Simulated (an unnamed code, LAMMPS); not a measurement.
# An extra electron or hole in 42Ga2O3-58Al2O3 (mol %) with crystalline order left by the classical run (95 atoms), part 3 of 4

Does an extra electron or hole in 42Ga2O3-58Al2O3 (mol %) with crystalline order left by the classical run (95 atoms) stay spread out, or do the atoms trap it?

unnamed code; Kohn-Sham DFT, RPBE, PAW (set soft_2), plane waves.

The cell: 16 Ga, 22 Al and 57 O. The quench rate of 100 K/ps far exceeds what a furnace or splat quench reaches. The network of bonds at the start is that of the classical potential that made the cell. The Brillouin zone is sampled at Γ only, in a cell whose shortest periodic width is 10 Å.

So far. Step 6 (An extra electron, atoms relaxed): The relaxation converged after 3 steps, 0.0198 eV below its start, with a largest force component of 0.035 eV/Å. Step 6 (An extra electron, atoms relaxed): An extra electron, atoms relaxed: the energy stands 10.6 eV above that of the reference, with a moment of 0.90 μB.

## 7. An extra electron, levels at the relaxed geometry

A single point at the new geometry gives levels and spin density.

input.yaml reads:

```yaml
crystal:
  lattice:
    - [9.81985, 0.0, 0.0]
    - [0.0, 9.81985, 0.0]
    - [0.0, 0.0, 9.81985]
  atoms:
    - { symbol: Ga, position: [0.44097, 0.92147, 0.69109] }
    - { symbol: Ga, position: [0.22094, 0.69653, 0.73978] }
    - { symbol: Ga, position: [0.71262, 0.04243, 0.88129] }
    - { symbol: Ga, position: [0.19215, 0.81277, 0.02392] }
    - { symbol: Ga, position: [0.03156, 0.45843, 0.30846] }
    - { symbol: Ga, position: [0.57918, 0.98877, 0.4094] }
    [... 83 atom lines left out ...]
    - { symbol: O, position: [0.80401, 0.97659, 0.03628] }
    - { symbol: O, position: [0.83029, 0.69815, 0.97495] }
    - { symbol: O, position: [0.79913, 0.91285, 0.7676] }
    - { symbol: O, position: [0.96888, 0.3015, 0.38042] }
    - { symbol: O, position: [0.0248, 0.13693, 0.72186] }
    - { symbol: O, position: [0.65154, 0.8529, 0.28916] }
total_charge: -1
kpoints:
  mp_grid: { grid: [1, 1, 1] }
hamiltonian:
  xc: rpbe
scf:
  occupations: { method: fermi_dirac, width: 0.01 }
  lower_state_search: "off"
output:
  forces: true
  stress: true
  populations: intrinsic
  dos:
    method: { smearing: { sigma: 0.08 } }
    de: 0.1
    projected: { site_lists: { Al: [Al], Ga: [Ga], O: [O] } }
  eigenvalues: true
  write_density: true
  write_potential: true
  volumetric_format: npy
magnetization:
  spin_polarized: true
  initial_magnetization: 1
```

Launch:

```
> dft run input.yaml --threads 4 --pin off --max-ram 8192MiB --backend cpu --events-out ev --progress --plain --runs-dir out
```

Numbers of over 12 decimals in the logs are rounded to 6 here.

Output:

```text
[...]
Crystal: 95 atoms, lattice volume = 946.923 Å³
Basis set: ecut = 420 eV, 18613 PW (Γ), exchange–correlation on 144×144×144 points (8 copies of the dense FFT grid, shifted against one another)
Bands: 404, of which v1, the nominal top of the filled ones, is band 309 counted from 1 (308 counted from 0)
Symmetry: 1 space group operations
[...]
k-points: 1
[...]
Starting moments: Σ|m| = 1 μB on 95 of 95 sites
[...]
SCF iter   1: F=—  HF=-105050.045425 eV  |F-HF|=—  |Δ(HF+E_count)|=         —  Δρ=6.11e-2 (↑5.95e-2 ↓6.11e-2)  dr2=1.10e2  dr2_m=2.14e-2  M=1.000 μB ∫|m|=1.052 μB  β_m=1.00  ethr=3.10e-3  ⟨swp⟩=6.0  Hψ=3174  notcnv=0  defer=30
[...]
SCF iter   2: F=—  HF=-105027.183442 eV  |F-HF|=—  |Δ(HF+E_count)|=         —  Δρ=3.56e-2 (↑3.54e-2 ↓3.56e-2)  dr2=3.83e1  dr2_m=9.68e-4  M=0.897 μB ∫|m|=1.001 μB  β_m=0.30  ethr=3.10e-3  ⟨swp⟩=2.0  Hψ=1508  notcnv=0  defer=180
[...]
SCF iter   8: F=—  HF=-105016.054478 eV  |F-HF|=—  |Δ(HF+E_count)|=   3.34e-3  Δρ=2.47e-4 (↑2.40e-4 ↓2.47e-4)  dr2=1.20e-3  dr2_m=2.23e-4  M=0.864 μB ∫|m|=0.981 μB  β_m=0.30  ethr=7.04e-7  ⟨swp⟩=3.0  Hψ=1150  notcnv=0  defer=180
[...]
SCF iter  10: F=—  HF=-105016.057748 eV  |F-HF|=—  |Δ(HF+E_count)|=   2.13e-3  Δρ=5.71e-5 (↑5.02e-5 ↓5.71e-5)  dr2=9.25e-5  dr2_m=3.31e-6  M=0.890 μB ∫|m|=1.017 μB  β_m=0.64  ethr=1.19e-7  ⟨swp⟩=2.5  Hψ=1262  notcnv=0  defer=180
[...]
SCF iter  14: F=-105016.059228 eV  HF=-105016.059228 eV  |F-HF|=2.21e-8  |Δ(HF+E_count)|=   2.86e-7  Δρ=1.41e-6 (↑1.41e-6 ↓1.39e-6)  dr2=6.73e-8  dr2_m=1.42e-9  M=0.899 μB ∫|m|=1.031 μB  β_m=0.78  ethr=1.62e-11  ⟨swp⟩=17.5  Hψ=7227  notcnv=0
SCF iter  15: F=-105016.059228 eV  HF=-105016.059228 eV  |F-HF|=5.27e-9  |Δ(HF+E_count)|=   4.91e-8  Δρ=8.14e-7 (↑8.07e-7 ↓8.14e-7)  dr2=2.13e-8  dr2_m=4.37e-10  M=0.899 μB ∫|m|=1.031 μB  ethr=1.09e-11  ⟨swp⟩=6.0  Hψ=4267  notcnv=0
SCF 1 converged in 15 iterations: F = -105016.059228 eV  dr2 = 2.13e-8
[...]
SCF converged after 15 iterations
Magnetization: 0.8990 μB (308.9495 up, 308.0505 down)
Absolute magnetization: 0.9811 μB (∫|ρ↑−ρ↓|, with the PAW one-centre terms)
[...]
Per-site moments (μB) at R_I (Å): [(0.00889682, 0.765262), (0.00675346, 0.787064), (0.00617634, 0.776095), (0.010009, 0.790392), (0.00429581, 0.743983), [...]
Free energy (F): -105016.059228 eV
[...]
Internal energy: -105016.055230 eV  (E = F + TS)
E sigma→0 (E₀):  -105016.057229 eV
Entropy (-TS):   -0.003998 eV (-0.042 meV/atom)
Fermi energy:    10.635681 eV
[...]
Σ components = -105016.059228   (vs F -105016.059228, Δ=0.00e0)
--- Forces (eV/Å), atoms counted from 1 ---
  atom   1  Ga     0.01779443    -0.00420041    -0.01416352
  atom   2  Ga    -0.00035086    -0.00431957    -0.00631055
  atom   3  Ga    -0.00359796    -0.00050615    -0.00049374
  atom   4  Ga    -0.00410409     0.00461966     0.00163065
[...]
atom  95  O     -0.00792319     0.00740154    -0.00878344
  max |Σ_I F_I| component: 5.76e-5 eV/Å
--- Stress (GPa, compression-positive) ---
       10.438856       0.486181       1.481651
        0.486167      12.090931       0.180060
        1.481657       0.180068      14.971121
  P = ⅓ Tr σ = 12.5003 GPa (125.003 kbar)
--- Band table (eV) ---
[...]
--- intrinsic populations: 95 sites ---
  site symbol       q [e]    m [muB]
     0     Ga     11.9889     0.0349
     1     Ga     11.9878     0.0225
     2     Ga     11.9290     0.0243
[...]
94      O      6.7992     0.0036
  spilling = 0.000000 (of n_electrons = 617.000000)
```

Wall time 52 s (4 threads of Arm Neoverse V1, shared host); peak memory 2.3 GiB.

An extra electron, levels at the relaxed geometry: the energy stands 10.6 eV above that of the reference, with a moment of 0.90 μB.

The levels nearest the highest filled one (over half full), pooled over k-points and spins:

| level less the highest filled one (eV) | occupation |
| --- | --- |
| -2.97 | 1 |
| -2.73 | 1 |
| -2.73 | 1 |
| 0 | 0.95 |
| 0.0587 | 0.05 |
| 1.84 | 0 |
| 1.91 | 0 |
| 2.10 | 0 |

Spin density in the ac plane at fractional y = 0.458, with atoms of Ga and Al and O within 0.2 Å of it.

Values in units of 1e-2 e/Å³, 13 rows by 16 columns, each cell a mean:
```
 0.2  0.1  0.0  0.0  0.0  0.0  0.1  0.2  0.1  0.0  0.4  0.0  0.1  1.2  0.2  0.1
 0.0  0.1  0.0  0.0  0.1  0.1  0.1  0.1  0.1  0.0  0.0  0.0  0.1  0.6  0.1  0.1
 0.0  0.0  0.0  0.1  0.0  0.0  0.0  0.1  0.1  0.0  0.1  0.0  0.1  0.0  0.1  0.1
 0.0  0.0  0.0  0.1  0.1  0.0  0.0  0.1  0.0  0.1  1.1  0.1  0.0  0.1  0.0  0.0
 0.1  0.1  0.0  0.1  0.1  0.1  0.1  0.1  0.1  0.0  0.0  0.0  0.0  0.1  0.0  0.0
 0.2  0.2  0.1  0.1  0.1  0.1  0.0  0.0  0.0  0.1  0.0  0.0  0.0  0.1  0.1  0.1
 0.2  0.2  0.2  0.2  0.2  0.0  0.1  0.0  0.0  0.1  0.0  0.0  0.0  0.1  0.1  0.1
 0.2  0.3  0.1  0.0  0.0  0.0  0.0  0.1  0.2  0.0  0.1  0.0  0.0  0.0  0.0  0.1
-0.5  0.1  0.3  1.2 -0.1  0.1  0.1  0.1  0.1 -0.1  0.1  0.0  0.0  0.1  0.1  0.3
-0.1  0.3  0.2  0.7  0.0  0.1  0.0  0.0  0.0  0.1  0.1  0.0  0.1  0.1  0.1  0.3
 0.0  0.2  0.1  0.0  0.0  0.1  0.0  0.0  0.0  0.0  0.1  0.2  0.2  0.2  0.0  0.0
 0.0  0.2  0.2  0.0  0.0  0.0  0.1  0.1  0.0  0.0  0.2  0.2 -0.5  0.3  0.0  0.3
 0.3  0.4  0.2  0.0  0.1  0.0  0.1  0.2  0.0  0.1  0.2  0.2  0.4  0.2  0.0  0.1
```
Columns run along a (9.8 Å), rows up along c (9.8 Å). Atoms in or near the plane, at fractional coordinates: Ga at (0.03, 0.31), Ga at (0.56, 0.37), Ga at (0.76, 0.11), Al at (0.40, 0.93), Al at (0.28, 0.61), O at (0.84, 0.91), O at (0.22, 0.31), O at (0.63, 0.71).

## 8. Neutral at the geometry of the electron

The neutral cell at the new geometry gives the energy of that geometry without the charge.

input.yaml reads:

```yaml
crystal:
  lattice:
    - [9.81985, 0.0, 0.0]
    - [0.0, 9.81985, 0.0]
    - [0.0, 0.0, 9.81985]
  atoms:
    [... the 95 atom lines of step 7 ...]
kpoints:
  mp_grid: { grid: [1, 1, 1] }
hamiltonian:
  xc: rpbe
scf:
  occupations: { method: gaussian, width: 0.025 }
output:
  forces: true
  stress: true
  populations: intrinsic
  dos:
    method: { smearing: { sigma: 0.08 } }
    de: 0.1
    projected: { site_lists: { Al: [Al], Ga: [Ga], O: [O] } }
  eigenvalues: true
```

Output:

```text
[...]
Crystal: 95 atoms, lattice volume = 946.923 Å³
Basis set: ecut = 420 eV, 18613 PW (Γ), exchange–correlation on 144×144×144 points (8 copies of the dense FFT grid, shifted against one another)
Bands: 403, of which v1, the nominal top of the filled ones, is band 308 counted from 1 (307 counted from 0)
Symmetry: 1 space group operations
[...]
k-points: 1
[...]
SCF iter   1: F=—  HF=-105026.716557 eV  |F-HF|=—  |Δ(HF+E_count)|=         —  Δρ=5.27e-3  dr2=2.47e-1  ethr=1.77e-3  ⟨swp⟩=6.0  Hψ=1701  notcnv=0  defer=27
[...]
SCF iter  10: F=-105026.677238 eV  HF=-105026.677238 eV  |F-HF|=1.58e-8  |Δ(HF+E_count)|=   1.57e-8  Δρ=1.04e-6  dr2=1.08e-8  ethr=1.62e-11  ⟨swp⟩=4.0  Hψ=1187  notcnv=0
SCF 1 converged in 10 iterations: F = -105026.677238 eV  dr2 = 1.08e-8
[...]
SCF converged after 10 iterations
Free energy (F): -105026.677238 eV
[...]
Internal energy: -105026.677238 eV  (E = F + TS)
E sigma→0 (E₀):  -105026.677238 eV
Fermi energy:    9.281457 eV
[...]
--- Forces (eV/Å), atoms counted from 1 ---
  atom   1  Ga     0.00171706     0.03710920    -0.02478957
  atom   2  Ga     0.02961860    -0.05136963    -0.05361048
  atom   3  Ga     0.02944140     0.08375871     0.05354071
  atom   4  Ga     0.02324382     0.02734969     0.08094634
  atom   5  Ga    -0.01994637    -0.11327897     0.02684535
  atom   6  Ga     0.02896702     0.08268711    -0.07941955
  atom   7  Ga    -0.04617482     0.07920033     0.03639397
  atom   8  Ga     0.00197516     0.14323528    -0.02549829
  atom   9  Ga    -0.00323130    -0.10657355    -0.00338076
  atom  10  Ga    -0.06148493    -0.05905383    -0.06106314
  atom  11  Ga    -0.02789921    -0.14743228     0.07530482
  atom  12  Ga     0.00427836     0.05561123    -0.00620284
  atom  13  Ga     0.01261673    -0.09860837    -0.00400872
  atom  14  Ga    -0.01991426    -0.03730601    -0.00111517
[...]
atom  94  O     -0.00537565     0.02369777    -0.00378000
  atom  95  O     -0.04182475     0.02283163     0.06066060
  max |Σ_I F_I| component: 2.39e-5 eV/Å
--- Stress (GPa, compression-positive) ---
        9.596685       0.468746       1.451730
        0.468731      11.371926       0.126382
        1.451737       0.126389      14.268932
  P = ⅓ Tr σ = 11.7458 GPa (117.458 kbar)
--- Band table (eV) ---
[...]
--- intrinsic populations: 95 sites ---
  site symbol       q [e]
     0     Ga     11.9569
     1     Ga     11.9651
     2     Ga     11.9027
[...]
94      O      6.7946
  spilling = 0.000000 (of n_electrons = 616.000000)
```

Elapsed: 20 s, on 4 threads; peak memory 1.4 GiB.

Neutral at the geometry of the electron: the energy stands 0.0191 eV above that of the reference.

## 9. An extra hole, atoms held

The electron count changes by one with the atoms held: a vertical process, on a uniform background, with spin and a narrow Fermi–Dirac smearing. Its energy against the neutral cell hangs on the program's zero of potential.

input.yaml: that of step 8 with these lines changed.

```diff
@@ -6,3 +6,4 @@
   atoms:
-    [... the 95 atom lines of step 7 ...]
+    [... the 95 atom lines of step 4 ...]
+total_charge: 1
 kpoints:
@@ -12,3 +13,4 @@
 scf:
-  occupations: { method: gaussian, width: 0.025 }
+  occupations: { method: fermi_dirac, width: 0.01 }
+  lower_state_search: "off"
 output:
@@ -22 +24,7 @@
   eigenvalues: true
+  write_density: true
+  write_potential: true
+  volumetric_format: npy
+magnetization:
+  spin_polarized: true
+  initial_magnetization: 1
```

Output:

```text
[...]
Crystal: 95 atoms, lattice volume = 946.923 Å³
Basis set: ecut = 420 eV, 18613 PW (Γ), exchange–correlation on 144×144×144 points (8 copies of the dense FFT grid, shifted against one another)
Bands: 403, of which v1, the nominal top of the filled ones, is band 308 counted from 1 (307 counted from 0)
Symmetry: 1 space group operations
[...]
k-points: 1
[...]
Starting moments: Σ|m| = 1 μB on 95 of 95 sites
[...]
SCF iter   1: F=—  HF=-105075.381246 eV  |F-HF|=—  |Δ(HF+E_count)|=         —  Δρ=6.61e-2 (↑6.45e-2 ↓6.61e-2)  dr2=1.28e2  dr2_m=4.97e-1  M=1.000 μB ∫|m|=1.042 μB  β_m=1.00  ethr=3.10e-3  ⟨swp⟩=6.0  Hψ=3172  notcnv=0  defer=28
[...]
SCF iter   2: F=—  HF=-105047.947774 eV  |F-HF|=—  |Δ(HF+E_count)|=         —  Δρ=3.81e-2 (↑3.81e-2 ↓3.80e-2)  dr2=4.48e1  dr2_m=3.68e-2  M=1.000 μB ∫|m|=1.088 μB  β_m=0.30  ethr=3.10e-3  ⟨swp⟩=2.0  Hψ=1552  notcnv=0  defer=178
[...]
SCF iter  13: F=—  HF=-105034.367730 eV  |F-HF|=—  |Δ(HF+E_count)|=   2.02e-3  Δρ=1.42e-3 (↑4.72e-4 ↓1.42e-3)  dr2=2.68e-2  dr2_m=4.68e-3  M=1.000 μB ∫|m|=1.116 μB  β_m=0.30  ethr=9.06e-6  ⟨swp⟩=3.0  Hψ=733  notcnv=0  defer=178
[...]
SCF iter  15: F=—  HF=-105034.367441 eV  |F-HF|=—  |Δ(HF+E_count)|=   1.13e-3  Δρ=6.55e-4 (↑3.57e-4 ↓6.55e-4)  dr2=3.92e-3  dr2_m=1.52e-3  M=1.000 μB ∫|m|=1.116 μB  β_m=0.12  ethr=4.35e-6  ⟨swp⟩=3.0  Hψ=644  notcnv=0  defer=178
[...]
SCF iter  28: F=-105034.370757 eV  HF=-105034.370757 eV  |F-HF|=8.00e-9  |Δ(HF+E_count)|=   1.38e-8  Δρ=8.69e-7 (↑2.54e-7 ↓8.69e-7)  dr2=1.20e-8  dr2_m=1.16e-9  M=1.000 μB ∫|m|=1.122 μB  β_m=0.47  ethr=2.68e-12  ⟨swp⟩=5.0  Hψ=4158  notcnv=0
SCF iter  29: F=-105034.370757 eV  HF=-105034.370757 eV  |F-HF|=6.84e-10  |Δ(HF+E_count)|=  5.82e-10  Δρ=3.69e-7 (↑1.20e-7 ↓3.69e-7)  dr2=1.80e-9  dr2_m=2.88e-10  M=1.000 μB ∫|m|=1.122 μB  ethr=1.95e-12  ⟨swp⟩=5.0  Hψ=3795  notcnv=0
SCF 1 converged in 29 iterations: F = -105034.370757 eV  dr2 = 1.80e-9
[...]
SCF converged after 29 iterations
Magnetization: 0.9999 μB (308.0000 up, 307.0000 down)
Absolute magnetization: 1.1227 μB (∫|ρ↑−ρ↓|, with the PAW one-centre terms)
[...]
Per-site moments (μB) at R_I (Å): [(-2.4647770121767865e-6, 0.763117), (3.2229769862172566e-5, 0.785044), (-0.000211819, 0.775519), (2.8609854646216556e-5, 0.786917), (0.000467014, [...]
Free energy (F): -105034.370757 eV
[...]
Internal energy: -105034.365565 eV  (E = F + TS)
E sigma→0 (E₀):  -105034.368161 eV
Entropy (-TS):   -0.005191 eV (-0.055 meV/atom)
Fermi energy:    7.517825 eV
[...]
Σ components = -105034.370757   (vs F -105034.370757, Δ=0.00e0)
--- Forces (eV/Å), atoms counted from 1 ---
  atom   1  Ga    -0.19072977    -0.19623931     0.10063178
  atom   2  Ga    -0.00663446     0.01150581     0.00131575
  atom   3  Ga    -0.10756962    -0.13903923    -0.30486995
  atom   4  Ga     0.06131592    -0.14244398    -0.09248653
[...]
atom  95  O      0.07181188     0.17757360     0.04002770
  max |Σ_I F_I| component: 3.69e-5 eV/Å
--- Stress (GPa, compression-positive) ---
       10.389709       0.660711       1.484985
        0.660696      12.394020      -0.298371
        1.484993      -0.298363      15.197143
  P = ⅓ Tr σ = 12.6603 GPa (126.603 kbar)
--- Band table (eV) ---
[...]
--- intrinsic populations: 95 sites ---
  site symbol       q [e]    m [muB]
     0     Ga     11.9472    -0.0008
     1     Ga     11.9554     0.0000
     2     Ga     11.8935    -0.0024
[...]
94      O      6.7870     0.0097
  spilling = -0.000000 (of n_electrons = 615.000000)
```

Run time: 71 s. Hardware: 4 threads; peak memory 2.3 GiB.

An extra hole, atoms held: the energy stands 7.67 eV below that of the reference, with a moment of 1.00 μB.

The levels nearest the highest filled one (over half full), pooled over k-points and spins:

| level less the highest filled one (eV) | occupation |
| --- | --- |
| -0.0909 | 1 |
| -0.0749 | 1 |
| -0.0199 | 0.992 |
| 0 | 0.941 |
| 0.054 | 0.067 |
| 3.22 | 0 |
| 3.22 | 0 |
| 5.07 | 0 |

Spin density in the ac plane at fractional y = 0.458, with atoms of Ga and Al and O within 0.2 Å of it.

Ten even steps from '_' (-0.05 × 1e-2 e/Å³) to '@' (1.33 × 1e-2 e/Å³), each cell a mean:
```
______________________________--**..________::--..______
____......____________________..::..________==@@--______
______....____________________________________....______
________________________________________________________
________________________________________________________
__________________________________....__________________
__________________________________----____________......
____________________________________..__________..::::..
________________________________________________________
________________________________________________________
________________________________________________________
______________________________________::--::..__________
____________________________________..++**--..__________
______________________________________--==::..__________
________________________________________..______________
....____________________________________________________
::--__________..________________________________________
__..__________________......____________________________
______________________..::::____________________________
________________________....____________________________
__________________________________________..______..::__
____________....__________________________..________..__
__________..==++..______________________________________
____________::::..____________....______________________
```
Columns run along a (9.8 Å), rows up along c (9.8 Å). Atoms in or near the plane, at fractional coordinates: Ga at (0.03, 0.31), Ga at (0.56, 0.37), Ga at (0.76, 0.11), Al at (0.40, 0.93), Al at (0.28, 0.61), O at (0.84, 0.91), O at (0.22, 0.31), O at (0.63, 0.71).

(Part 3 of 4 ends here.)

[Logs are printed without paths, hosts, clocks, repeated set-up lines and the standing remarks that a program may print on its own settings, such as how far it seeks lower states.]

[Hosts, paths, dates, database ids (printed as entryN), source tags and the programs' standing remarks are cut or masked in the printed files.]
